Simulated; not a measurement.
Records of electronic-structure calculations.

The Cr2NOS MXene monolayer between two gates. The cell holds 5 atoms: 1 S, 2 Cr, 1 N and 1 O. Its edges and angles: a = 2.993 Å, b = 2.993 Å, c = 39.573 Å, α = 90.0°, β = 90.0°, γ = 120.0°. Vacuum lies along c. The calculation used plane-wave DFT, PBE-D3(BJ), built-in PAW (and 2 further levels or steps), with cutoff 420 eV, 60×60×1 k-mesh, Fermi-Dirac occupations, smearing width 0.02585 eV, collinear spin, 1 layers, stack Cr2NOS MXene monolayer, gates two, alike, added electrons 0, PAW set soft 2, distance from the layer to a gate 5 Å, starting moments 0.09 -1.71 0.03 1.99 -0.01 μB in one of its runs. The gap with uncharged gates is none and the gate voltage at 10×10¹³ holes per cm² is -3.82 V. The gate voltage at 10×10¹³ electrons per cm² is +3.76 V and the total capacitance near 6.5×10¹³ holes per cm² are 4.19 µF/cm². It took 12 runs, 54 min in all on 4 threads of Arm Neoverse V2, shared host (the runs of this entry). Putting 10×10¹³ holes per cm² on the layer takes -3.82 V on the gates; how far the Fermi level moves against the bands is taken for single layers without spin and with an even electron count alone. Plates 5 Å apart on both sides would give 3.54 µF/cm² in vacuum; the computed total runs from 4.2 to 4.27 µF/cm². A value over that of the plates means that the screening charge has its centre outside the outer atoms; a low density of states works the other way. The run is spin-polarised, with a total moment of 0.48 μB a cell (absolute 4.79). The program's warnings: xc potential rough in thin density. The MXene's terminations sit over the metal atoms of its far layer; the site over carbon or nitrogen, which some compounds prefer, was not run.

[Hosts, paths, dates, database ids (printed as entryN), source tags and the programs' standing remarks are cut or masked in the printed files.]

[Maps of the electrostatic potential energy from the program leave out the sawtooth potential of an applied field or a dipole correction, so their vacuum need not be flat; planar profiles and work functions include it.]
